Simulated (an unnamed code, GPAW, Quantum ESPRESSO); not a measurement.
# CsRb (Rb on 50 % of the Cs sites, one arrangement): unfolded bands, part 3 of 3

Aim: the bands of CsRb (Rb on 50 % of the Cs sites, one arrangement) unfolded onto the small cell's zone, to see what the second element does to them.

unnamed code, Quantum ESPRESSO 7.5 and GPAW 26.7.0; DFT, LDA, plane-wave PAW, default files, scalar-relativistic.

So far. Step 3 (Effective bands): The largest force component on a free atom is 0.017 eV/Å, so the atoms are at rest for these settings too. At the Fermi level the DOS is 14.82 states/eV a cell, and on the broadened curves Cs 6s holds 50 % of the total there.

The structure was built from a prototype and need not be the compound's stable phase.

## Step 5: Quantum ESPRESSO: self-consistent run

This step: DFT, LDA, plane waves, ultrasoft GBRV pseudopotentials, scalar-relativistic (Quantum ESPRESSO 7.5).

The main run's cell is run in Quantum ESPRESSO, with other potentials, to see which digits hang on the program.

The input, scf.in:

```
&control
  calculation = 'scf'
  prefix = 'pes'
  outdir = './tmp'
  pseudo_dir = './pp'
  tprnfor = .true.
  tstress = .true.
/
&system
  ibrav = 0
  nat = 16
  ntyp = 2
  ecutwfc = 40.0
  ecutrho = 200.0
  occupations = 'smearing'
  nbnd = 154
  smearing = 'fd'
  degauss = 0.00367
/
&electrons
  conv_thr = 9.6e-08
  mixing_beta = 0.5
  electron_maxstep = 120
/
ATOMIC_SPECIES
Rb 85.4678 rb_lda_v1.uspp.F.UPF
Cs 132.9055 cs_lda_v1.uspp.F.UPF
CELL_PARAMETERS angstrom
 -7.399251454 2.466417151 -9.042367893
 2.466417151 -7.399251454 -9.042367893
 -7.399251454 -7.399251454 9.042367893
ATOMIC_POSITIONS crystal
Rb 0.397068005 0.331868256 0.754484167
Rb 0.753917582 0.269030852 0.016062524
Cs -0.001505690 0.509700345 0.518918595
Cs 0.250332243 0.713153172 -0.051958752
Rb 0.495144212 0.006534751 0.512935094
Rb 0.849887675 0.906705216 0.766492660
Cs 0.134048602 0.095630730 0.236359650
Cs 0.619981733 0.669536313 0.244906180
Cs 0.347656867 0.661773239 0.509775105
Cs 0.738582796 0.509403336 0.768752020
Rb 0.004107089 0.715866013 0.201674712
Rb 0.253525834 0.013326602 0.772181297
Cs 0.504451967 0.266968347 0.261958970
Cs 0.899554627 0.063656403 0.493196262
Rb 0.128089901 0.355119742 -0.006208682
Rb 0.625156560 0.911726683 0.000470197
K_POINTS automatic
4 4 4 0 0 0
```

On the command line:

```bash
$ OMP_NUM_THREADS=1 mpirun -n 4 pw.x -nk 4 -in scf.in > scf.out
```

The program printed:

```text
Program PWSCF v.7.5 starts

     This program is part of the open-source Quantum ESPRESSO suite
     for quantum simulation of materials; please cite
         "P. Giannozzi et al., J. Phys.:Condens. Matter 21 395502 (2009);
         "P. Giannozzi et al., J. Phys.:Condens. Matter 29 465901 (2017);
         "P. Giannozzi et al., J. Chem. Phys. 152 154105 (2020);
          URL
     in publications or presentations arising from this work. More details at

     Parallel version (MPI & OpenMP), running on       4 processor cores
     Number of MPI processes:                 4
     Threads/MPI process:                     1

     MPI processes distributed on     1 nodes
     152691 MiB available memory on the printing compute node when the environment starts

     Current dimensions of program PWSCF are:
     Max number of different atomic species (ntypx) = 10
     Max number of k-points (npk) =  40000
     Max angular momentum in pseudopotentials (lmaxx) =  4

     K-points division:     npool     =       4
     Subspace diagonalization in iterative solution of the eigenvalue problem:
     a serial algorithm will be used

     G-vector sticks info
     --------------------
     sticks:   dense  smooth     PW     G-vecs:    dense   smooth      PW
     Sum        7685    6153   1665               567511   406157   57181

     Using Slab Decomposition

     bravais-lattice index     =            0
     lattice parameter (alat)  =      22.5659  a.u.
     unit-cell volume          =   11878.5058 (a.u.)^3
     number of atoms/cell      =           16
     number of atomic types    =            2
     number of electrons       =       144.00
     number of Kohn-Sham states=          154
     kinetic-energy cutoff     =      40.0000  Ry
     charge density cutoff     =     200.0000  Ry
     scf convergence threshold =      9.6E-08
     mixing beta               =       0.5000
     number of iterations used =            8  plain     mixing
     Exchange-correlation= SLA  PZ   NOGX NOGC
                           (   1   1   0   0   0   0   0)

     celldm(1)=  22.565937  celldm(2)=   0.000000  celldm(3)=   0.000000
     celldm(4)=   0.000000  celldm(5)=   0.000000  celldm(6)=   0.000000

     crystal axes: (cart. coord. in units of alat)
               a(1) = (  -0.619631   0.206544  -0.757230 )
               a(2) = (   0.206544  -0.619631  -0.757230 )
               a(3) = (  -0.619631  -0.619631   0.757230 )

     reciprocal axes: (cart. coord. in units 2 pi/alat)
               b(1) = ( -0.907798  0.302599 -0.495226 )
               b(2) = (  0.302599 -0.907798 -0.495226 )
               b(3) = ( -0.605199 -0.605199  0.330151 )

     PseudoPot. # 1 for Rb read from file:
     ./pp/rb_lda_v1.uspp.F.UPF
     Pseudo is Ultrasoft + core correction, Zval =  9.0
     Generated by new atomic code, or converted to UPF format
[...]
number of k points=    36  Fermi-Dirac smearing, width (Ry)=  0.0037
                       cart. coord. in units 2pi/alat
        k(    1) = (   0.0000000   0.0000000   0.0000000), wk =   0.0312500
        k(    2) = (  -0.1512997  -0.1512997   0.0825377), wk =   0.0625000
        k(    3) = (   0.3025994   0.3025994  -0.1650754), wk =   0.0312500
[...]
k(   35) = (  -0.6808486   0.2269495  -0.0412688), wk =   0.0625000
        k(   36) = (  -0.1512997   0.4538990  -0.0825377), wk =   0.0625000

     Dense  grid:   567511 G-vectors     FFT dimensions: ( 108, 108, 120)

     Smooth grid:   406157 G-vectors     FFT dimensions: (  96,  96, 108)

     Initial potential from superposition of free atoms

     starting charge     139.7103, renormalised to     144.0000

     negative rho (up, down):  5.283E-01 0.000E+00
     Starting wfcs are  184 randomized atomic wfcs

     Self-consistent Calculation

     iteration #  1     ecut=    40.00 Ry     beta= 0.50
     Davidson diagonalization with overlap
     ethr =  1.00E-02,  avg # of iterations =  3.9

     negative rho (up, down):  5.121E-01 0.000E+00

     total energy              =    -929.45325972 Ry
     estimated scf accuracy    <       2.17280694 Ry

     iteration #  2     ecut=    40.00 Ry     beta= 0.50
     Davidson diagonalization with overlap
     ethr =  1.51E-03,  avg # of iterations =  6.0

     negative rho (up, down):  5.111E-01 0.000E+00

     total energy              =    -929.48973972 Ry
     estimated scf accuracy    <       5.79768284 Ry

     iteration #  3     ecut=    40.00 Ry     beta= 0.50
     Davidson diagonalization with overlap
     ethr =  1.51E-03,  avg # of iterations =  2.4

     negative rho (up, down):  5.108E-01 0.000E+00

     total energy              =    -930.20648435 Ry
     estimated scf accuracy    <       0.27074590 Ry

     iteration #  4     ecut=    40.00 Ry     beta= 0.50
     Davidson diagonalization with overlap
     ethr =  1.88E-04,  avg # of iterations =  8.6

     negative rho (up, down):  5.111E-01 0.000E+00

     total energy              =    -930.24443724 Ry
     estimated scf accuracy    <       0.06615325 Ry

     iteration #  5     ecut=    40.00 Ry     beta= 0.50
     Davidson diagonalization with overlap
     ethr =  4.59E-05,  avg # of iterations =  9.2

     negative rho (up, down):  5.115E-01 0.000E+00

     total energy              =    -930.25427085 Ry
     estimated scf accuracy    <       0.01113044 Ry

     iteration #  6     ecut=    40.00 Ry     beta= 0.50
     Davidson diagonalization with overlap
     ethr =  7.73E-06,  avg # of iterations = 11.6

     negative rho (up, down):  5.117E-01 0.000E+00

     total energy              =    -930.25584076 Ry
     estimated scf accuracy    <       0.00162865 Ry

     iteration #  7     ecut=    40.00 Ry     beta= 0.50
     Davidson diagonalization with overlap
```

Residual by cycle:

cycle, log10 residual and a bar from the least value:
```
        1        1.5 ##########################
        2        1.9 ##############################
        3        0.6 ###################
        4        0.0 ##############
        5       -0.8 #######
        6       -1.7
```

The run was cut off at its time limit.

After 6 cycles the residual stands at 0.022.

## Step 6: The same cell in GPAW

This step: DFT, LDA, PAW datasets of GPAW, plane waves, scalar-relativistic (GPAW 26.7.0).

GPAW, with its own PAW datasets and plane waves, is a further check on the main run's cell.

The input, run.py:

```python
import json
import numpy as np
from ase import Atoms
from ase.parallel import paropen
from gpaw import GPAW, PW, FermiDirac, Mixer, MixerDif, setup_paths

atoms = Atoms(['Rb', 'Rb', 'Cs', 'Cs', 'Rb', 'Rb', 'Cs', 'Cs', 'Cs', 'Cs', 'Rb', 'Rb', 'Cs', 'Cs', 'Rb', 'Rb'],
              cell=[[-7.399251, 2.466417, -9.042368], [2.466417, -7.399251, -9.042368], [-7.399251, -7.399251, 9.042368]],
              scaled_positions=[[0.397068, 0.331868, 0.754484], [0.753918, 0.269031, 0.016063], [-0.001506, 0.5097, 0.518919], [0.250332, 0.713153, -0.051959], [0.495144, 0.006535, 0.512935], [0.849888, 0.906705, 0.766493], [0.134049, 0.095631, 0.23636], [0.619982, 0.669536, 0.244906], [0.347657, 0.661773, 0.509775], [0.738583, 0.509403, 0.768752], [0.004107, 0.715866, 0.201675], [0.253526, 0.013327, 0.772181], [0.504452, 0.266968, 0.261959], [0.899555, 0.063656, 0.493196], [0.12809, 0.35512, -0.006209], [0.625157, 0.911727, 0.00047]],
              pbc=(True, True, True))
params = dict(mode=PW(420),
              xc='LDA',
              kpts={'size': (4, 4, 4), 'gamma': True},
              occupations=FermiDirac(0.05),
              nbands=-82,
              maxiter=200,
              txt='gs.txt')
atoms.calc = calc = GPAW(**params)
atoms.get_potential_energy()
ef = calc.get_fermi_level()
nk, ns = len(calc.get_ibz_k_points()), calc.get_number_of_spins()
out = dict(free=atoms.get_potential_energy(force_consistent=True), ef=ef, nel=calc.get_number_of_electrons(), cell=atoms.cell[:], frac=atoms.get_scaled_positions(wrap=False),
           eig=[[calc.get_eigenvalues(k, s) for k in range(nk)] for s in range(ns)], forces=atoms.get_forces(apply_constraint=False))
out['site_potential'] = calc.get_atomic_electrostatic_potentials()
dos = calc.dos(shift_fermi_level=False)
e = ef + np.arange(-30, 12, 0.05)
out['e'], out['dos'] = e - ef, dos.raw_dos(e, width=0.1)
kpts = [[0.0, 0.0, 0.0], [-0.041667, -0.041667, -0.125], [-0.083333, -0.083333, -0.25], [-0.125, -0.125, -0.375], ..., [-0.1942, -0.2686, -0.1942]]  # list cut here
bands = calc.fixed_density(kpts=kpts, symmetry='off', txt='bands.txt', convergence={'bands': -20})
out['band_e'] = [[bands.get_eigenvalues(k, s) for k in range(len(kpts))] for s in range(ns)]
bands.write('bands.gpw', mode='all')
with paropen('out.json', 'w') as f:
    json.dump(out, f, default=lambda a: a.tolist())
```

On the command line:

```bash
$ OMP_NUM_THREADS=1 mpirun -n 4 gpaw python run.py > run.log
```

The program printed:

```text
__  _  _
 | _ |_)|_||  |
 |__||  | ||/\| - 26.7.0

units:  Angstrom and eV
cores:  4
OpenMP: True

Versions:

Paths:

Git-hashes:

OMP_NUM_THREADS: 1

Environment variables:
  GPAW_CPUPY:          False
  GPAW_DEBUG:          False
  GPAW_MPI_BACKEND:    cgpaw
  GPAW_MPI_OPTIONS:    None
  GPAW_NO_C_EXTENSION: False
  GPAW_NO_GPU_MPI:     False
  GPAW_TRACE:          False
  GPAW_USE_GPUS:       False

Input parameters:
  mode=PW(ecut=420.0),
  kpts=MonkhorstPack(size=(4, 4, 4), gamma=True),
  maxiter=200,
  nbands=-82,
  occupations=Occupations(name='fermi-dirac', width=0.05, fixmagmom=False),
  xc=XC(name='LDA')

Diagonalizing LCAO Hamiltonian
Converting LCAO to pw mode

                 Rb

                   Rb          Cs

               Rb          Cs

             Cs                      Rb
                        Cs

         Cs           Cs           Rb
                          Rb

                                    Cs
                       Cs

        Rb

                             Rb

Atoms  # Å, Bohr magnetons
|    | symbol |          x |          y |          z |    initial magnetic moments |
|----|--------|------------|------------|------------|-----------------------------|
|  0 |     Rb |  -7.702097 |  -7.058856 |   0.231014 | ( 0.0000,  0.0000,  0.0000) |
|  1 |     Rb |  -5.033740 |  -0.250006 |  -9.104634 | ( 0.0000,  0.0000,  0.0000) |
|  2 |     Cs |  -2.571336 |  -7.614725 |   0.096979 | ( 0.0000,  0.0000,  0.0000) |
|  3 |     Cs |   0.291121 |  -4.274917 |  -9.182018 | ( 0.0000,  0.0000,  0.0000) |
|  4 |     Rb |  -7.442912 |  -2.622457 |   0.101781 | ( 0.0000,  0.0000,  0.0000) |
[...]
|  6 |     Cs |  -2.504883 |  -2.125864 |   0.060403 | ( 0.0000,  0.0000,  0.0000) |
[...]
| 12 |     Cs |  -5.012413 |  -2.669475 |  -4.606734 | ( 0.0000,  0.0000,  0.0000) |
| 13 |     Cs | -10.148312 |  -1.901610 |  -4.250049 | ( 0.0000,  0.0000,  0.0000) |
| 14 |     Rb |  -0.025954 |  -2.265757 |  -4.425507 | ( 0.0000,  0.0000,  0.0000) |
| 15 |     Rb |  -2.380472 |  -5.207677 | -13.892821 | ( 0.0000,  0.0000,  0.0000) |

Unit cell  # Å
| periodic |         x |         y |         z |   lengths |     angles |
|----------|-----------|-----------|-----------|-----------|------------|
|      yes | -7.399251 |  2.466417 | -9.042368 | 11.941380 | 105.907850 |
|      yes |  2.466417 | -7.399251 | -9.042368 | 11.941380 | 105.907850 |
|      yes | -7.399251 | -7.399251 |  9.042368 | 13.829760 |  71.492122 |

Number of symmetries: 1
Symmetry operations  # r_c * U_cc + t_c -> r_c
|   | kind |            matrix            |
|---|------|------------------------------|
| 0 |  E   |  1, 0, 0,  0, 1, 0,  0, 0, 1 |

BZ-sampling:
  Number of BZ points: 64
[...]
|   6s |  1.000 |      -2.224 |    1.164 |
    |   5p |  6.000 |     -13.611 |    1.058 |
    |    p |        |      13.601 |    1.058 |
    |    d |        |       0.000 |    1.058 |

    Using partial waves for Cs as LCAO basis

Reference energy: -2341128.175809  # eV

eigensolver:
  PPCG
  Converge bands: occupied
  niter=2

density mixing:
  MSR1-Mixer
  Pratt-step length: 0.05
  Maximum mixing coefficient: 0.75
  Old densities: 10
  SVD Regularization: 0.005
  Good broyden scale: 1.0
  Trust region scale: 1.0
  Backstep threshold: 4.0
  History deletion threshold: 6.0
  Fourier metric: weight=20.0, sigma=0.015

occupation numbers:
  Fermi-Dirac:
    width: 0.0500  # eV

poisson solver:
  ecut: 3360.0  # eV

xc functional:
  name: None

convergence criteria:
- Maximum [total energy] change in last 3 cyles: 0.0005 eV / valence electron
- Maximum integral of absolute [dens]ity change: 0.0001 electrons / valence electron
- Maximum integral of absolute [eigenst]ate change: 4e-08 eV^2 / valence electron
maximum number of iterations: 200

SCF iterations
|iter     |      energy | eigst |  dens |
|---------|-------------|-------|-------|
|iter:   1|  -17.277536 | +0.40 |       |
|iter:   2|  -18.274006 | -1.68 | -1.19 |
|iter:   3|  -17.592925 | -1.30 | -1.21 |
|iter:   4|  -17.844761 | -1.82 | -1.16 |
|iter:   5|  -15.019898 | -2.62 | -1.18 |
|iter:   6|  -14.982932 | -3.76 | -1.86 |
|iter:   7|  -14.975481c| -4.18 | -2.12 |
|iter:   8|  -14.971086c| -4.83 | -2.43 |
|iter:   9|  -14.970843c| -5.71 | -2.87 |
|iter:  10|  -14.970867c| -6.31 | -3.16 |
|iter:  11|  -14.970756c| -6.80 | -3.28 |
|iter:  12|  -14.970759c| -7.57c| -3.78 |
|iter:  13|  -14.970759c| -7.45c| -4.16c|

Converged in 13 steps
Energy contributions relative to reference atoms: (reference = -2341128.175809)

Energy contributions:
  Kinetic:           3.052333
  Coulomb:          -1.967036
  Zero:             -0.551054
  External:          0.000000
  Xc:              -15.443286
  Entropy:          -0.123433
  Spinorbit:         0.000000
  ----------------------------
  Free energy:     -15.032475
  Extrapolated:    -14.970759

dipole moment: (-23.875951, 74.771480, 37.416383)  # |e|*Ang

Fermi level: 1.169
Eigenvalues  # (at kpt = [0.000, 0.000, 0.000])
| band index |      eig [eV] | occ [0-2] |
|------------|---------------|-----------|
|          0 |       -27.795 |     2.000 |
|        ... |               |           |
|         64 |        -0.582 |     2.000 |
|         65 |         0.482 |     2.000 |
[...]
|         79 |         1.962 |     0.000 |
|        ... |               |           |
|        153 |         5.793 |     0.000 |

No gap
No difference between direct/indirect transitions

Forces  # eV/Ang
|        x |        y |        z |
|----------|----------|----------|
| -0.00250 |  0.00482 | -0.00337 |  # Rb   0
| -0.00684 | -0.01559 |  0.00085 |  # Rb   1
|  0.00328 |  0.01263 |  0.00451 |  # Cs   2
[...]
| -0.00539 |  0.00873 | -0.00335 |  # Rb  14
|  0.00292 | -0.01124 |  0.00714 |  # Rb  15

```

The run was cut off at its time limit.

## Step 7: What came out

* least gap of the main run, on its meshes and path: under 0.05 eV or none
* weight of the stored levels near the edges (6 eV each way at most) held by levels of under half a state: 80 %, in 37.7 levels a point
* strongest listed peak within 13 eV of the zero, at 1486.7 eV: 10.7 eV binding, mostly Cs 5p
* strongest listed peak within 13 eV of the zero, at 21.2 eV: 10.7 eV binding, mostly Cs 5p

**Reading.** In CsRb (Rb on 50 % of the Cs sites, one arrangement), 9 % of the unfolded weight of the stored levels near the edges (6 eV each way at most) lies in levels of weight 0.8 or more, which follow one band of the small cell, and 80 % in levels under 0.5 (counting the strongest levels, 40 or so a point); close or degenerate levels can share a band's weight without a visible splitting, and the cell has no clear gap on its mesh. At 21.2 eV the valence spectrum has its highest listed peak within 10.8 eV at 10.7 eV (Cs 5p). At 1486.7 eV the valence spectrum has its highest listed peak within 13 eV at 10.7 eV (Cs 5p), and the deeper Rb 4p line at 13.1 eV is higher still (without the spin–orbit splitting that a measurement shows). The shell named is the one with most of the intensity, cross sections included, not always the one with most states there. In the main run, from 1486.7 eV towards hard X-rays the Cs 5s share grows by 8 points, as its cross section falls more slowly with photon energy than those of the shells it gains on. Spin–orbit coupling is left out, which matters for the heavy atoms here. Point labels of the unfolded spectra are those of the small cell's ideal zone; band tables of other cells use their own zones, and a strained cell shifts the points a little. One cell of 16 atoms and one direction of each star were sampled; over many such cells the split levels would merge into broadened bands.

[Logs are printed without paths, hosts, clocks, repeated set-up lines and the standing remarks that a program may print on its own settings, such as how far it seeks lower states.]

[Hosts, paths, dates, database ids (printed as entryN), source tags and the programs' standing remarks are cut or masked in the printed files.]

[Maps of the electrostatic potential energy from the unnamed code leave out the sawtooth potential of an applied field or a dipole correction, so their vacuum need not be flat; work functions include it.]
